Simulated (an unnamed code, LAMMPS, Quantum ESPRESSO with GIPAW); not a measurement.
# 29Si and 31P NMR of a model of phosphosilicate glass

Wanted: shifts and quadrupolar couplings for each kind of site, and the spectra that follow. The system is a phosphosilicate glass of 40 atoms, P2Si6Ca3Na6O23. Measured values for like units in real glasses exist for 29Si in Q2 and 29Si in Q3; they stand at the end.

Report form: the programs' logs are mostly left out.

## Step 1: A classical quench

A glass has no crystal structure to start from, so one is made by melting and cooling. A pair potential does this in seconds, where DFT would need days.

6 SiO2, 1 P2O5, 3 CaO and 3 Na2O are placed at random in a cube, melted at 2600 K and cooled at 50 K/ps under a pair potential with partial charges, then annealed from 600 K and put through a short minimisation. The parameters are a working set for making starting structures, not a validated force field for this composition.

Contents of glass.data:

```
glass

40 atoms
5 atom types

0 8.1833 xlo xhi
0 8.1833 ylo yhi
0 8.1833 zlo zhi

Masses

1 30.974 # P
2 28.085 # Si
3 40.078 # Ca
4 22.990 # Na
5 15.999 # O

Atoms # charge

1 1 3.0000 2.4269 3.4656 4.0459
2 1 3.0000 7.7972 3.9392 1.5240
3 2 2.4000 0.4967 4.3233 7.2698
4 2 2.4000 3.6989 4.3371 2.9831
5 2 2.4000 3.1496 6.8041 5.5468
6 2 2.4000 7.5436 2.3669 2.3753
7 2 2.4000 1.7949 1.7496 0.3232
8 2 2.4000 5.7804 2.7887 4.5884
9 3 1.2000 5.6823 1.3341 2.2719
10 3 1.2000 6.7242 5.9395 7.8299
11 3 1.2000 4.7872 1.5282 6.7145
12 4 0.6000 2.0202 3.0036 2.2475
13 4 0.6000 5.0556 3.2367 0.9696
14 4 0.6000 1.7772 7.4146 7.4492
15 4 0.6000 3.4708 2.1317 4.4908
16 4 0.6000 1.0467 0.9721 6.5058
17 4 0.6000 5.7597 7.0128 4.2868
18 5 -1.2000 1.2673 8.0121 4.9040
19 5 -1.2000 2.8093 4.8692 7.1180
20 5 -1.2000 5.6601 0.7283 3.9951
21 5 -1.2000 4.5753 6.5861 6.9372
22 5 -1.2000 2.9987 7.6957 3.7365
23 5 -1.2000 6.3426 2.7297 6.7765
24 5 -1.2000 6.5506 4.9381 3.5902
[... 13 lines left out ...]
38 5 -1.2000 7.5224 4.4175 5.3488
39 5 -1.2000 8.0843 6.5595 5.3520
40 5 -1.2000 8.1398 6.0849 1.6678
```

Contents of in.glass:

```
units metal
atom_style charge
boundary p p p
read_data glass.data
pair_style hybrid/overlay coul/dsf 0.25 8.0 pedone 5.5
pair_coeff * * coul/dsf
pair_coeff 1 1 pedone 0 1 1 20 # P-P
pair_coeff 1 2 pedone 0 1 1 20 # P-Si
pair_coeff 1 3 pedone 0 1 1 20 # P-Ca
pair_coeff 1 4 pedone 0 1 1 20 # P-Na
pair_coeff 1 5 pedone 0.831326 2.585833 1.80079 1 # P-O
pair_coeff 2 2 pedone 0 1 1 20 # Si-Si
pair_coeff 2 3 pedone 0 1 1 20 # Si-Ca
pair_coeff 2 4 pedone 0 1 1 20 # Si-Na
pair_coeff 2 5 pedone 0.340554 2.0067 2.1 1 # Si-O
pair_coeff 3 3 pedone 0 1 1 20 # Ca-Ca
pair_coeff 3 4 pedone 0 1 1 20 # Ca-Na
pair_coeff 3 5 pedone 0.030211 2.241334 2.923245 5 # Ca-O
pair_coeff 4 4 pedone 0 1 1 20 # Na-Na
pair_coeff 4 5 pedone 0.023363 1.763867 3.006315 5 # Na-O
pair_coeff 5 5 pedone 0.042395 1.379316 3.618701 22 # O-O
neigh_modify every 1 delay 0 check yes one 4000
minimize 1e-6 1e-6 300 3000
reset_timestep 0
timestep 0.001
velocity all create 2600 4112 mom yes rot yes
thermo_style custom step temp pe press vol density
thermo 5000
fix 1 all nvt temp 2600 2600 0.1
run 20000
unfix 1
timestep 0.002
thermo 1916
dump 1 all custom 4600 quench.dump id type xs ys zs
dump_modify 1 sort id
fix 2 all nvt temp 2600 300 0.1
run 23000
unfix 2
undump 1
thermo 2500
fix 3 all npt temp 600 300 0.1 iso 1.0 1.0 1.0
run 15000
unfix 3
fix 4 all box/relax iso 0.0
minimize 1e-10 1e-8 2000 20000
write_dump all custom final.dump id type xs ys zs modify sort id
```

Launch:

```sh
> lmp -in in.glass -log none -nocite
```

## Step 2: DFT relaxation

Shieldings move by ppm for hundredths of an ångström, so the atoms must first be relaxed by DFT. Cell and atoms are free.

This step: DFT, PBE, plane waves, PAW, scalar-relativistic, relaxation; PAW set soft_1 (unnamed code).

Contents of input.yaml:

```yaml
crystal:
  lattice:
    - [8.2164428871, 0.0, 0.0]
    - [0.0, 8.2164428871, 0.0]
    - [0.0, 0.0, 8.2164428871]
  atoms:
    - { symbol: P, position: [0.279574, 0.813992, 0.821405] }
    - { symbol: P, position: [0.103235, 0.20703, 0.326062] }
    - { symbol: Si, position: [0.332713, 0.692224, 0.316131] }
    - { symbol: Si, position: [0.58869, 0.539341, 0.091261] }
    - { symbol: Si, position: [0.781157, 0.844519, 0.934698] }
    - { symbol: Si, position: [0.172839, 0.147169, 0.696234] }
    - { symbol: Si, position: [0.99406, 0.845077, 0.229436] }
    - { symbol: Si, position: [0.764476, 0.369916, 0.394818] }
[... 28 atom lines left out ...]
    - { symbol: O, position: [0.952132, 0.31651, 0.334426] }
    - { symbol: O, position: [0.350502, 0.2063, 0.737557] }
    - { symbol: O, position: [0.819104, 0.839188, 0.744951] }
    - { symbol: O, position: [0.233666, 0.260814, 0.210681] }
  symmetry: { detect: false }
kpoints:
  mp_grid: { grid: [2, 2, 2] }
scf:
  occupations: { method: fermi_dirac, width: 0.05 }
hamiltonian:
  xc: pbe
  pseudopotentials: { kind: paw, paw: { folder: soft_1 } }
output:
  forces: true
  stress: true
relax:
  f_tol: 0.04
  max_steps: 160
  escape_saddle: false
  cell: { stress_tol: 0.4, fix: [] }
```

Launch:

```sh
> dft run input.yaml --threads 4 --pin off --max-ram 14336MiB --backend cpu --events-out ev --progress --plain --runs-dir out
```

Elapsed: 8.8 min, on 4 threads of Arm Neoverse V1, shared host; peak memory 2.2 GiB; 34 min of CPU time.

Step by step (22 of 37):

| step | energy less that of the first step (eV) | largest force component (eV/Å) | pressure (GPa) | volume (Å³) |
| --- | --- | --- | --- | --- |
| 1 | 0.0000 | 2.5385 | 5.20 | 554.69 |
| 3 | -2.7185 | 0.9933 | 0.75 | 558.83 |
| 4 | -3.1273 | 0.7486 | -0.60 | 563.31 |
| 6 | -3.6545 | 0.3631 | -0.27 | 561.79 |
| 8 | -3.9300 | 0.3109 | 0.10 | 561.13 |
| 10 | -4.1058 | 0.2490 | -0.28 | 564.71 |
| 11 | -4.1642 | 0.2087 | 0.07 | 562.49 |
| 13 | -4.2861 | 0.1772 | -0.20 | 560.99 |
| 15 | -4.3711 | 0.3694 | -0.10 | 558.80 |
| 16 | -4.4206 | 0.3342 | -0.28 | 558.98 |
| 18 | -4.4622 | 0.1491 | -0.01 | 556.56 |
| 20 | -4.5105 | 0.2944 | -0.20 | 553.16 |
| 22 | -4.6335 | 0.2750 | -0.12 | 547.57 |
| 23 | -4.7281 | 0.1779 | 0.02 | 544.10 |
| 25 | -4.5753 | 1.0156 | 0.63 | 544.15 |
| 27 | -4.7464 | 0.9643 | -0.13 | 543.18 |
| 28 | -4.7977 | 0.1212 | -0.07 | 543.01 |
| 30 | -4.8052 | 0.0472 | 0.02 | 542.02 |
| 32 | -4.8056 | 0.0276 | 0.00 | 542.24 |
| 34 | -4.9084 | 0.1047 | -0.06 | 544.28 |
| 35 | -4.9125 | 0.0517 | -0.05 | 544.46 |
| 37* | -4.9178 | 0.0252 | 0.02 | 544.09 |

Relaxation steps marked * repeat the geometry before them on a plane-wave basis chosen anew for their cell, so energy and pressure can jump there. Other such steps can lie between the rows shown. Relaxation steps 17, 25, 27, 31 were tried and not accepted.

| cell as run | before | after | change |
| --- | --- | --- | --- |
| a (Å) | 8.216 | 8.832 | +7.5 % |
| b (Å) | 8.216 | 7.588 | -7.6 % |
| c (Å) | 8.216 | 8.198 | -0.2 % |
| α (°) | 90.00 | 83.42 | -7.3 % |
| β (°) | 90.00 | 92.04 | +2.3 % |
| γ (°) | 90.00 | 86.20 | -4.2 % |
| volume (Å³/atom) | 13.87 | 13.60 | -1.9 % |

The atoms that moved most (Å, as changes of fractional coordinates times the final cell):

| atom | dx | dy | dz | length |
| --- | --- | --- | --- | --- |
| O40 | -1.560 | 0.704 | -0.608 | 1.816 |
| Na15 | 1.261 | -1.041 | -0.261 | 1.656 |
| Na17 | -0.414 | 1.319 | 0.527 | 1.480 |
| O19 | 1.024 | 1.043 | 0.113 | 1.466 |
| O28 | 0.284 | 0.736 | -1.215 | 1.449 |
| Na13 | -0.131 | -1.324 | 0.405 | 1.391 |
| Na12 | -0.689 | -0.817 | 0.874 | 1.381 |
| O33 | -0.837 | -0.773 | 0.522 | 1.253 |

Final coordinates:

```xyz
40
Lattice="8.8264 0.2757 -0.1590 0.2757 7.5694 0.4555 -0.1590 0.4555 8.1839" Properties=species:S:1:pos:R:3 pbc="T T T"
P     2.6086    6.8095    6.6316
P     0.2682    2.1237    2.4792
Si    3.5649    6.0869    2.6720
Si    5.0804    3.9321    1.1945
Si    7.0962    6.5335    8.3647
Si    1.5632    1.8149    5.1993
Si    9.1487    6.7829    2.5787
Si    6.4040    2.7610    3.8678
Ca    4.0591    4.2440    5.9164
Ca    4.1276    0.6661   -0.4735
Ca    6.2053    6.3863    4.9638
Na    7.4263    3.5376    7.2846
Na    0.1945    4.6336    5.4125
Na    6.1954    0.6294    1.8452
Na    7.9374    0.6931    5.9403
Na    3.7852    1.3787    3.4795
Na    1.4823    5.1560    8.7510
O     6.3786    4.9077    0.9654
O     4.2598    5.5896    4.0304
O     6.2384    3.8186    5.0678
O     1.8895    7.6919    5.4711
O     6.1498    0.4360    7.8479
O     6.1896    1.1918    4.2119
O     0.2789    2.3612    5.9445
O     1.8907    6.0893    2.8340
O     8.1615    6.3467    3.7502
O     1.4900    2.1765    3.4861
O     4.1735    7.5096    2.1817
O     3.7631    4.8720    1.5077
O     8.6428    6.2379    1.1099
O     2.2027    7.4842    7.9397
O    -0.1113    0.6308    2.1840
O     5.3726    2.9860    2.5433
O     4.1553    6.8371    6.4824
O     4.6824    3.4228    8.1013
O     2.0852    5.3687    6.4759
O     7.9074    3.0259    3.1187
O     3.0477    2.2764    5.6176
O     7.5138    5.9877    6.8893
O     0.5405    2.8387    1.1983
```

## Step 3: Field gradients

Nuclei with spin above ½ feel the field gradient, which sets the width and offset of their lines. It is a ground-state property, so one SCF run gives it.

This step: DFT, PBE, plane waves, PAW, scalar-relativistic, field gradients; PAW set soft_1, on the relaxed atoms.

Contents of input.yaml:

```yaml
crystal:
  lattice:
    - [8.82644117, 0.27566009, -0.15900439]
    - [0.27566009, 7.5694213, 0.45554712]
    - [-0.15900439, 0.45554712, 8.18386556]
  atoms:
    - { symbol: P, position: [0.28306556, 0.84301962, 0.76890172] }
    - { symbol: P, position: [0.02740178, 0.26217932, 0.28887347] }
[... 32 atom lines left out ...]
    - { symbol: O, position: [0.53646927, 0.37370228, 0.97953297] }
    - { symbol: O, position: [0.2294652, 0.65521535, 0.75928304] }
    - { symbol: O, position: [0.89195534, 0.34444269, 0.37923362] }
    - { symbol: O, position: [0.34981196, 0.247099, 0.67946126] }
    - { symbol: O, position: [0.84382559, 0.71103434, 0.81862582] }
    - { symbol: O, position: [0.05211566, 0.36547187, 0.12708904] }
  symmetry: { detect: false }
kpoints:
  mp_grid: { grid: [2, 2, 2] }
scf:
  occupations: { method: fixed }
hamiltonian:
  xc: pbe
  pseudopotentials: { kind: paw, frozen_core: stored, paw: { folder: soft_1 } }
output:
  forces: true
  stress: true
  efg: { quadrupole_moments_barn: { Ca: -0.0408, Na: 0.104, O: -0.02558 } }
  write_density: true
  write_potential: true
  elf: true
  volumetric_format: npy
```

Run time: 29 s. Hardware: 4 threads; peak memory 2.1 GiB.

The largest coupling is 8.1 MHz, on O32 (bridging P-O-Si).

Electrostatic potential energy in the bc plane at fractional x = 0.704, with atoms of Si and Ca and Na and O within 0.2 Å of it. With pseudopotentials it is smooth inside the atoms' cores, unlike the true potential.

Values in eV, 12 rows by 16 columns, each cell a mean:
```
-25   4  10   9   8   8   7   8   8   8   7   1  -7  -3  -9 -31
  6  10  10   9   8   7   7   7   8   9   9   7   6   6   8   5
 10  10   9   9   9   9   8   8   9   9   8   8   7   8   8   9
  9  10  10   9   9   9  -1  -4   6   8   5  -2  -7  -2   4   7
  5  -3   2   6   4  -1 -29 -36 -12   7  -1 -27 -40 -34  -8   5
-10 -35 -32 -12 -23 -23 -20 -14   2   8   2 -19 -37 -34  -9   5
  5  -9 -10 -11 -25 -21 -23   1   8   9   7   3  -2  -2   3   6
  3   4   6   3  -6 -12  -3   5   8   9   9   8   7   6   6   4
-35 -29  -2   6   7   6   6   8   9  10  10  10   9   8   5 -10
-34 -34  -5   6   8   8   7   6   6   0   2   9   9   8   6  -6
  4   3   5   7   8   8   6   5  -4 -33 -34  -7   5   6   7   7
-11   7   9   9   9   8   8   7   5 -11 -18  -6  -8  -3  -6 -21
```
Columns run along b (7.6 Å; values clipped at the 3rd and 97th percentile), rows up along c (8.2 Å). Atoms in or near the plane, at fractional coordinates: Si at (0.31, 0.47), Ca at (0.78, 0.58), Na at (0.04, 0.24), O at (0.62, 0.10), O at (0.44, 0.61), O at (0.97, 0.97), O at (0.10, 0.52).

Valence density in the bc plane at fractional x = 0.704, with atoms of Si and Ca and Na and O within 0.2 Å of it. It is the smooth field of the valence electrons, not physical close to the nuclei.

Ten steps, logarithmic in the rise over the least value, from '0' (0 e/Å³) to '9' (18 e/Å³), each cell a mean:
```
742000000000112112467
631000000000001111246
321000000000000111123
100000000000000110001
000000000000000100000
000000011110000110000
000000123431001222100
111100136763112565310
244321246874214677521
467632235653113677522
477642123432102465411
356542112210000133101
123322121100000000000
011112222100000000000
221001232100000000001
885101222100000000004
997200111101110000015
786100001112332100003
332000000124665210001
110000000125786311112
320000000014676321234
641000000012344222367
```
Columns run along b (7.6 Å), rows up along c (8.2 Å). Atoms in or near the plane, at fractional coordinates: Si at (0.31, 0.47), Ca at (0.78, 0.58), Na at (0.04, 0.24), O at (0.62, 0.10), O at (0.44, 0.61), O at (0.97, 0.97), O at (0.10, 0.52).

## Step 4: The SCF step for GIPAW

gipaw.x reads the ground state of pw.x, so the SCF is repeated there with files that carry the core reconstruction and a tight threshold. One k-point at (¼, ¼, ¼) stands for the zone, which converges faster than Γ at the same cost.

A patched development version of Quantum ESPRESSO. The PAW files were made with ld1.x from the pslibrary 1.0.0 recipes, with GIPAW reconstruction switched on.

Contents of scf.in:

```
&control
  calculation = 'scf'
  prefix = 'x'
  outdir = './tmp/'
  pseudo_dir = './'
/
&system
  ibrav = 0
  nat = 40
  ntyp = 5
  ecutwfc = 70
  ecutrho = 420
  nbnd = 128
  nosym = .true.
/
&electrons
  conv_thr = 1.0d-09
  mixing_beta = 0.7
  electron_maxstep = 100
/
ATOMIC_SPECIES
  P 30.974 P.pbe-n-kjpaw_psl.1.0.0-gipaw.UPF
  Si 28.085 Si.pbe-n-kjpaw_psl.1.0.0-gipaw.UPF
  Ca 40.078 Ca.pbe-spn-kjpaw_psl.1.0.0-gipaw.UPF
  Na 22.990 Na.pbe-spn-kjpaw_psl.1.0.0-gipaw.UPF
  O 15.999 O.pbe-n-kjpaw_psl.1.0.0-gipaw.UPF
CELL_PARAMETERS angstrom
  8.82644117 0.27566009 -0.15900439
  0.27566009 7.56942130 0.45554712
  -0.15900439 0.45554712 8.18386556
ATOMIC_POSITIONS crystal
  P 0.28306556 0.84301962 0.76890172
  P 0.02740178 0.26217932 0.28887347
  Si 0.38500152 0.77261064 0.29096593
  Si 0.56257962 0.49118423 0.12954089
  Si 0.79770095 0.77423886 0.99449776
  Si 0.18231890 0.19533595 0.62797457
  Si 1.01540615 0.84177969 0.28796494
  Si 0.72432091 0.31013216 0.46941716
[... 28 atom lines left out ...]
  O 0.89195534 0.34444269 0.37923362
  O 0.34981196 0.24709900 0.67946126
  O 0.84382559 0.71103434 0.81862582
  O 0.05211566 0.36547187 0.12708904
K_POINTS crystal
  1
  0.25 0.25 0.25 1
```

Launch:

```sh
> mpirun -np 4 pw.x -in scf.in > scf.out
```

## Step 5: Shieldings

A weak, long-wave magnetic field induces currents, and the field that they make at each nucleus is its shielding.

Contents of nmr.in:

```
&inputgipaw
  job = 'nmr'
  prefix = 'x'
  tmp_dir = './tmp/'
  restart_mode = 'from_scratch'
  verbosity = 'low'
  q_gipaw = 0.01
  spline_ps = .true.
  conv_threshold = 1.0d-12
  use_nmr_macroscopic_shape = .false.
  pawproj(1) = .true.
  pawproj(2) = .true.
  pawproj(3) = .true.
  pawproj(4) = .true.
  pawproj(5) = .true.
/
```

Launch:

```sh
> mpirun -np 4 gipaw.x -in nmr.in > nmr.out
```

This build of gipaw.x prints that it isn't audited and that its numbers are no references by themselves.

The f-sum rule, a check on cutoff and mesh, is missed by at most 0.075 electrons on its diagonal, or 0.002 an atom. Its off-diagonal terms don't vanish on a single k-point.

(Continued in part 2 of 2.)

[Logs are printed without paths, hosts, clocks, repeated set-up lines and the standing remarks that a program may print on its own settings, such as how far it seeks lower states.]

[Hosts, paths, dates, database ids (printed as entryN), source tags and the programs' standing remarks are cut or masked in the printed files.]

[Where a shifted k mesh is named, it is that of the shielding runs; field gradients and relaxations by the unnamed code can have run on the unshifted mesh.]

[This study's Quantum ESPRESSO runs used a patched development version (8.0dev).]
